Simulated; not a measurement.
**HfTeSe monolayer, Janus: modes against biaxial strain in the plane of the sheet**

Wanted: the shifts of the zone-centre modes of HfTeSe monolayer, Janus with strain.

Program: an electronic-structure code. Level of theory: DFT PBEsol, scalar-relativistic, plane waves, PAW; PAW set soft_1. Results are calculated unless marked as measured.

This is a report of a sequence of runs, with most program output left out.

### 1. Set-up

The cell holds 3 atoms: 1 Hf, 1 Se and 1 Te. Its edges and angles: a = 3.720 Å, b = 3.720 Å, c = 30.000 Å, α = 90.0°, β = 90.0°, γ = 120.0°. Vacuum lies along c. The height across the vacuum is the one that the program set for its solve, not the one typed.

### 2. A rough relaxation first

The start is far from rest, so a relaxation with loose tolerances brings it close first. The program lengthens the typed cell of 20.0 Å along the normal to 30.0 Å, as its cut-off of the electrostatics needs, and moves no atom.

The input, input.yaml:

```yaml
crystal:
  lattice:
    - [3.72, 0.0, 0.0]
    - [-1.86, 3.22161, 0.0]
    - [0.0, 0.0, 20.0]
  atoms:
    - { symbol: Hf, position: [0.0, 0.0, 0.5] }
    - { symbol: Se, position: [0.333333, 0.666667, 0.575] }
    - { symbol: Te, position: [0.666667, 0.333333, 0.42] }
  periodic: [true, true, false]
kpoints:
  mp_grid: { grid: [6, 6, 1] }
hamiltonian:
  xc: pbesol
  pseudopotentials: { kind: paw, paw: { folder: soft_1 }, xc_functional: pbe }
scf:
  occupations: { method: gaussian, width: 0.1 }
output:
  forces: true
  stress: true
  eigenvalues: true
relax:
  adjacent_minimum: "off"
  f_tol: 0.05
  max_steps: 80
  cell: { stress_2d_tol: 0.02 }
```

The run is started by

```console
$ dft run input.yaml --threads 4 --pin off --max-ram 16384MiB --backend cpu --events-out ev --progress --plain --runs-dir out
```

Run time: 9.9 s. Hardware: 4 threads of Intel Xeon 6975P-C (Granite Rapids), shared host; peak memory 0.8 GiB.

Step by step:

| step | energy less that of the first step (eV) | largest force component (eV/Å) | volume (Å³) |
| --- | --- | --- | --- |
| 1 | 0.0000 | 3.2957 | 359.53 |
| 2 | -0.4664 | 0.7054 | 363.71 |
| 3 | -0.4461 | 0.8598 | 371.22 |
| 4 | -0.4916 | 0.0215 | 370.60 |
| 5 | -0.4918 | 0.0093 | 372.13 |
| 6* | -0.4925 | 0.0090 | 372.13 |

Relaxation steps marked * repeat the geometry before them on a plane-wave basis chosen anew for their cell, so energy and pressure can jump there. Relaxation step 3 was tried and not accepted.

The run keeps the 6 symmetry operations that it works with, so distortions that break them were not tested.

| cell as run | before | after | change |
| --- | --- | --- | --- |
| a (Å) | 3.720 | 3.785 | +1.7 % |
| b (Å) | 3.720 | 3.785 | +1.7 % |

The atoms that moved most (Å, along periodic axes as changes of fractional coordinates times the final cell, across vacuum about the mean position):

| atom | dx | dy | dz | length |
| --- | --- | --- | --- | --- |
| Te3 | 0.000 | 0.000 | -0.176 | 0.176 |
| Hf1 | 0.000 | 0.000 | 0.095 | 0.095 |
| Se2 | 0.000 | 0.000 | 0.081 | 0.081 |

The relaxed structure:

```
Hf Se Te
1.0
     3.78459    0.00000    0.00000
    -1.89230    3.27755    0.00000
     0.00000    0.00000   30.00000
Hf Se Te
1 1 1
Cartesian
  0.0000 0.0000 10.0950
  0.0000 2.1850 11.5806
  1.8923 1.0925 8.2244
```

This step gave:

```
gap on the k-mesh : 0 eV
area per atom     : 4.135 Å²
```

The relaxation ends with a largest force component of 0.0090 eV/Å.

### 3. Bringing the structure to rest

Harmonic phonons are second derivatives at a point where the forces vanish, and they are wanted at zero stress, so atoms and cell are relaxed first.

input.yaml, the sections that differ from step 2:

```yaml
crystal:
  lattice:
    - [3.7845917229, 0.0, 0.0]
    - [-1.8922958615, 3.277552575, 0.0]
    - [0.0, 0.0, 30.0]
  atoms:
    - { symbol: Hf, position: [0.0, 0.0, 0.336499091] }
    - { symbol: Se, position: [0.3333333333, 0.6666666667, 0.3860201942] }
    - { symbol: Te, position: [0.6666666667, 0.3333333333, 0.2741473815] }
  periodic: [true, true, false]
kpoints:
  mp_grid: { grid: [12, 12, 1] }
relax:
  adjacent_minimum: "off"
  f_tol: 0.005
  max_steps: 80
  cell: { stress_2d_tol: 0.02 }
# hamiltonian, scf, output: as in step 2
```

It took 17 s on 4 threads; peak memory 0.88 GiB.

Step by step:

| step | energy less that of the first step (eV) | largest force component (eV/Å) | volume (Å³) |
| --- | --- | --- | --- |
| 1 | 0.0000 | 0.0265 | 372.13 |
| 2 | -0.0001 | 0.0347 | 373.38 |
| 3 | -0.0002 | 0.0352 | 373.92 |
| 4 | -0.0002 | 0.0024 | 374.01 |
| 5* | -0.0003 | 0.0024 | 374.01 |

Relaxation steps marked * repeat the geometry before them on a plane-wave basis chosen anew for their cell, so energy and pressure can jump there.

The run keeps the 6 symmetry operations that it works with, so distortions that break them were not tested.

| cell as run | before | after | change |
| --- | --- | --- | --- |
| a (Å) | 3.785 | 3.794 | +0.3 % |
| b (Å) | 3.785 | 3.794 | +0.3 % |

Final coordinates:

```xyz
3
Lattice="3.7941 0.0000 0.0000 -1.8971 3.2858 0.0000 0.0000 0.0000 30.0000" Properties=species:S:1:pos:R:3
Hf    0.0000    0.0000   10.0936
Se    0.0000    2.1905   11.5750
Te    1.8971    1.0953    8.2314
```

This step gave:

```
area per atom : 4.156 Å²
```

The cell grew by 0.3 % in its periodic edges. First to last step the energy falls by 0.000 eV, across changes of basis; the largest move, 0.007 Å, is that of Te3.

### 4. Tight relaxation

Phonons need small forces and stress, so the relaxation is finished with tight tolerances on 12×12×1 k points.

The input, input.yaml:

```yaml
crystal:
  lattice:
    - [3.7941398329, 0.0, 0.0]
    - [-1.8970699165, 3.2858214808, 0.0]
    - [0.0, 0.0, 30.0]
  atoms:
    - { symbol: Hf, position: [0.0, 0.0, 0.3364538298] }
    - { symbol: Se, position: [0.3333333333, 0.6666666667, 0.385833031] }
    - { symbol: Te, position: [0.6666666667, 0.3333333333, 0.2743798059] }
  periodic: [true, true, false]
kpoints:
  mp_grid: { grid: [12, 12, 1] }
hamiltonian:
  xc: pbesol
  pseudopotentials: { kind: paw, paw: { folder: soft_1 }, xc_functional: pbe }
scf:
  occupations: { method: methfessel_paxton, width: 0.2 }
output:
  forces: true
  stress: true
  eigenvalues: true
  write_density: true
  write_potential: true
  elf: true
  volumetric_format: npy
relax:
  adjacent_minimum: "off"
  f_tol: 0.001
  max_steps: 60
  cell: { stress_2d_tol: 0.002 }
```

Wall time 20 s (4 threads); peak memory 0.89 GiB; 77 s of CPU time.

Little changed from the start: no atom moved by 0.005 Å and no cell edge by 0.1 %.

This step gave:

* area per atom: 4.152 Å²

ELF in the ac plane at fractional y = 0.000, with atoms of Hf within 0.2 Å of it. It is the smooth field of the valence electrons, not physical close to the nuclei.

Values, 24 rows by 14 columns, each cell a mean:
```
0.00 0.00 0.00 0.00 0.00 0.00 0.00 0.00 0.00 0.00 0.00 0.00 0.00 0.00
0.00 0.00 0.00 0.00 0.00 0.00 0.00 0.00 0.00 0.00 0.00 0.00 0.00 0.00
0.00 0.00 0.00 0.00 0.00 0.00 0.00 0.00 0.00 0.00 0.00 0.00 0.00 0.00
0.00 0.00 0.00 0.00 0.00 0.00 0.00 0.00 0.00 0.00 0.00 0.00 0.00 0.00
0.00 0.00 0.00 0.00 0.00 0.00 0.00 0.00 0.00 0.00 0.00 0.00 0.00 0.00
0.00 0.00 0.00 0.00 0.00 0.00 0.00 0.00 0.00 0.00 0.00 0.00 0.00 0.00
0.00 0.00 0.00 0.00 0.00 0.00 0.00 0.00 0.00 0.00 0.00 0.00 0.00 0.00
0.00 0.00 0.00 0.00 0.00 0.00 0.00 0.00 0.00 0.00 0.00 0.00 0.00 0.00
0.00 0.00 0.00 0.00 0.00 0.00 0.00 0.00 0.00 0.00 0.00 0.00 0.00 0.00
0.00 0.00 0.00 0.00 0.00 0.00 0.00 0.00 0.00 0.00 0.00 0.00 0.00 0.00
0.00 0.00 0.00 0.00 0.00 0.00 0.00 0.00 0.00 0.00 0.00 0.00 0.00 0.00
0.00 0.00 0.00 0.00 0.00 0.00 0.00 0.00 0.00 0.00 0.00 0.00 0.00 0.00
0.00 0.00 0.00 0.00 0.01 0.01 0.02 0.02 0.02 0.01 0.01 0.00 0.00 0.00
0.01 0.02 0.04 0.10 0.20 0.31 0.39 0.40 0.37 0.28 0.17 0.07 0.03 0.02
0.06 0.09 0.17 0.38 0.58 0.69 0.73 0.73 0.72 0.67 0.54 0.30 0.14 0.08
0.70 0.68 0.57 0.32 0.22 0.32 0.45 0.48 0.42 0.28 0.22 0.40 0.60 0.69
0.46 0.44 0.39 0.32 0.34 0.44 0.51 0.52 0.49 0.41 0.32 0.33 0.41 0.45
0.11 0.15 0.27 0.47 0.60 0.63 0.61 0.60 0.62 0.63 0.58 0.41 0.23 0.13
0.02 0.02 0.05 0.15 0.29 0.43 0.53 0.55 0.51 0.40 0.25 0.11 0.04 0.02
0.00 0.00 0.00 0.01 0.02 0.04 0.06 0.06 0.05 0.03 0.02 0.01 0.00 0.00
0.00 0.00 0.00 0.00 0.00 0.00 0.00 0.00 0.00 0.00 0.00 0.00 0.00 0.00
0.00 0.00 0.00 0.00 0.00 0.00 0.00 0.00 0.00 0.00 0.00 0.00 0.00 0.00
0.00 0.00 0.00 0.00 0.00 0.00 0.00 0.00 0.00 0.00 0.00 0.00 0.00 0.00
0.00 0.00 0.00 0.00 0.00 0.00 0.00 0.00 0.00 0.00 0.00 0.00 0.00 0.00
```
Columns run along a (3.8 Å), rows up along c (30.0 Å). Atoms in or near the plane, at fractional coordinates: Hf at (0.00, 0.34).

Electrostatic potential energy in the ac plane at fractional y = 0.000, with atoms of Hf within 0.2 Å of it. With pseudopotentials it is smooth inside the atoms' cores, unlike the true potential.

Ten even steps from '0' (-17 eV) to '9' (0 eV), each cell a mean:
```
99999999999999
99999999999999
99999999999999
99999999999999
99999999999999
99999999999999
99999999999999
99999999999999
99999999999999
99999999999999
99999999999999
99999999999999
99999999999999
99999999999999
77787766677777
00013677752000
11235677664211
88887543467888
99999999999999
99999999999999
99999999999999
99999999999999
99999999999999
99999999999999
```
Columns run along a (3.8 Å; values clipped at the 3rd and 97th percentile), rows up along c (30.0 Å). Atoms in or near the plane, at fractional coordinates: Hf at (0.00, 0.34).

Valence density in the ac plane at fractional y = 0.000, with atoms of Hf within 0.2 Å of it. It is the smooth field of the valence electrons, not physical close to the nuclei.

Ten steps, logarithmic in the rise over the least value, from '_' (0 e/Å³) to '@' (24 e/Å³), each cell a mean:
```
____________________________
____________________________
____________________________
____________________________
____________________________
____________________________
____________________________
____________________________
____________________________
____________________________
____________________________
____________________________
____________________________
____________________________
________..............______
@@%%**--..............==##@@
##**==::..............::==**
______................______
____________________________
____________________________
____________________________
____________________________
____________________________
____________________________
```
Columns run along a (3.8 Å), rows up along c (30.0 Å). Atoms in or near the plane, at fractional coordinates: Hf at (0.00, 0.34).

The largest force component left is 0.62 meV/Å, within the tolerances set.

### 5. Zone-centre response at rest

The force constants come from the linear response of the density to a displacement.

The modes at rest are the reference of the series.

input.yaml, the sections that differ from step 4:

```yaml
crystal:
  lattice:
    - [3.7926951833, 0.0, 0.0]
    - [-1.8963475917, 3.2845703776, 0.0]
    - [0.0, 0.0, 30.0]
  atoms:
    - { symbol: Hf, position: [0.0, 0.0, 0.3364625827] }
    - { symbol: Se, position: [0.3333333333, 0.6666666667, 0.3858626261] }
    - { symbol: Te, position: [0.6666666667, 0.3333333333, 0.2743414579] }
  periodic: [true, true, false]
output:
  eigenvalues: true
phonons:
  method: dfpt
# kpoints, hamiltonian, scf: as in step 4
# relax: removed
```

It took 69 s on 4 threads; peak memory 2.2 GiB; 4.4 min of CPU time.

Numbers from this step:

```
sum-rule residual before enforcement                    : 1.54e-4 eV/Å²
point group                                             : 3m
highest optical mode at the zone centre (no LO-TO term) : 210.7 cm⁻¹
lowest optical zone-centre mode                         : 91.11 cm⁻¹
```

Patterns of degenerate modes are one choice out of their space. Modes at Γ, with each element's share of the kinetic energy:

| mode | frequency (cm⁻¹) | symmetry | Hf % | Se % | Te % |
| --- | --- | --- | --- | --- | --- |
| 1 | 0.0 | acoustic | 46 | 21 | 33 |
| 2 | 0.0 | acoustic | 46 | 21 | 33 |
| 3 | 0.0 | acoustic | 46 | 21 | 33 |
| 4 | 91.1 | E | 37 | 1 | 62 |
| 5 | 91.1 | E | 37 | 1 | 62 |
| 6 | 141.9 | E | 17 | 79 | 5 |
| 7 | 141.9 | E | 17 | 79 | 5 |
| 8 | 159.4 | A1 | 7 | 34 | 59 |
| 9 | 210.7 | A1 | 47 | 46 | 8 |

Displacements in mode 4 (91.1 cm⁻¹), the largest set to 1:
```
Hf1 -0.06 -0.65  0.00
Se2 -0.01 -0.15  0.00
Te3  0.09  1.00  0.00
```

Displacements in mode 7 (141.9 cm⁻¹), the largest set to 1:
```
Hf1 -0.15 -0.31  0.00
Se2  0.48  1.00  0.00
Te3 -0.09 -0.19  0.00
```

Before it was imposed, the acoustic sum rule was missed by 1.5e-4 eV/Å². Small misses are needed for a sound result but don't prove that mesh and cutoff are converged. The lowest optical mode is real, 91.1 cm⁻¹.

### 6. A member of the series: biaxial strain of +5 % in the plane of the sheet

The cell takes a biaxial strain of +5 % in the plane of the sheet. The cell is held, and the atoms relax in it.

input.yaml, the sections that differ from step 5:

```yaml
crystal:
  lattice:
    - [3.9823299425, 0.0, 0.0]
    - [-1.9911649712, 3.4487988964, 0.0]
    - [0.0, 0.0, 30.0]
  atoms:
    - { symbol: Hf, position: [0.0, 0.0, 0.3365623805] }
    - { symbol: Se, position: [0.3333333333, 0.6666666667, 0.3833523907] }
    - { symbol: Te, position: [0.6666666667, 0.3333333333, 0.2767518955] }
  periodic: [true, true, false]
output:
  forces: true
  stress: true
  eigenvalues: true
relax:
  adjacent_minimum: "off"
  f_tol: 0.001
  max_steps: 60
# kpoints, hamiltonian, scf: as in step 5
# phonons: removed
```

Elapsed: 19 s, on 4 threads; peak memory 0.92 GiB.

Relaxation path:

| step | energy less that of the first step (eV) | largest force component (eV/Å) |
| --- | --- | --- |
| 1 | 0.0000 | 0.1585 |
| 2 | 0.0083 | 0.3196 |
| 3 | -0.0029 | 0.0065 |
| 4 | -0.0029 | 0.0019 |
| 5 | -0.0029 | 0.0001 |

Relaxation step 2 was tried and not accepted.

The run keeps the 6 symmetry operations that it works with, so distortions that break them were not tested.

The atoms that moved most (Å):

| atom | dx | dy | dz | length |
| --- | --- | --- | --- | --- |
| Se2 | 0.000 | 0.000 | -0.019 | 0.019 |
| Te3 | 0.000 | 0.000 | 0.018 | 0.018 |

Final coordinates:

```xyz
3
Lattice="3.9823 0.0000 0.0000 -1.9912 3.4488 0.0000 0.0000 0.0000 30.0000" Properties=species:S:1:pos:R:3
Hf    0.0000    0.0000   10.0981
Se    0.0000    2.2992   11.4814
Te    1.9912    1.1496    8.3204
```

This step gave:

```yaml
gap_on_the_k_mesh: 0.2924 eV
area_per_atom: 4.578 Å²
```

The largest force component left is 0.059 meV/Å.

### 7. Modes of this member: biaxial strain of +5 % in the plane of the sheet

The zone-centre modes follow for biaxial strain of +5 % in the plane of the sheet.

input.yaml, the sections that differ from step 6:

```yaml
crystal:
  lattice:
    - [3.9823299425, 0.0, 0.0]
    - [-1.9911649712, 3.4487988964, 0.0]
    - [0.0, 0.0, 30.0]
  atoms:
    - { symbol: Hf, position: [0.0, 0.0, 0.3366049836] }
    - { symbol: Se, position: [0.3333333333, 0.6666666667, 0.3827145863] }
    - { symbol: Te, position: [0.6666666667, 0.3333333333, 0.2773470967] }
  periodic: [true, true, false]
scf:
  occupations: { method: fixed }
output:
  eigenvalues: true
phonons:
  method: dfpt
# kpoints, hamiltonian: as in step 6
# relax: removed
```

It took 65 s on 4 threads; peak memory 2.3 GiB.

This step gave:

```yaml
sum_rule_residual_before_enforcement: 2.96e-4 eV/Å²
highest_optical_mode_at_the_zone_centre_no_lo_to_term: 188.4 cm⁻¹
lowest_optical_zone_centre_mode: 82.18 cm⁻¹
```

Patterns of degenerate modes are one choice out of their space. Modes at Γ, with each element's share of the kinetic energy:

| mode | frequency (cm⁻¹) | symmetry | Hf % | Se % | Te % |
| --- | --- | --- | --- | --- | --- |
| 1 | 0.0 | acoustic | 46 | 21 | 33 |
| 2 | 0.0 | acoustic | 46 | 21 | 33 |
| 3 | 0.0 | acoustic | 46 | 21 | 33 |
| 4 | 82.2 | E | 46 | 1 | 53 |
| 5 | 82.2 | E | 46 | 1 | 53 |
| 6 | 134.1 | E | 8 | 79 | 14 |
| 7 | 134.1 | E | 8 | 79 | 14 |
| 8 | 153.3 | A1 | 4 | 41 | 55 |
| 9 | 188.4 | A1 | 50 | 38 | 12 |

The lowest optical mode is real, 82.2 cm⁻¹, and the highest lies at 188.4 cm⁻¹.

Between step 5 and this run (occupations fixed and strain 5 %) the value for the highest optical mode at the zone centre (no LO-TO term) moves from 211 cm⁻¹ to 188 cm⁻¹ (-11 %).

(Continued in part 2 of 2.)

[Logs are printed without paths, hosts, clocks, repeated set-up lines and the standing remarks that a program may print on its own settings, such as how far it seeks lower states.]

[Hosts, paths, dates, database ids (printed as entryN), source tags and the programs' standing remarks are cut or masked in the printed files.]
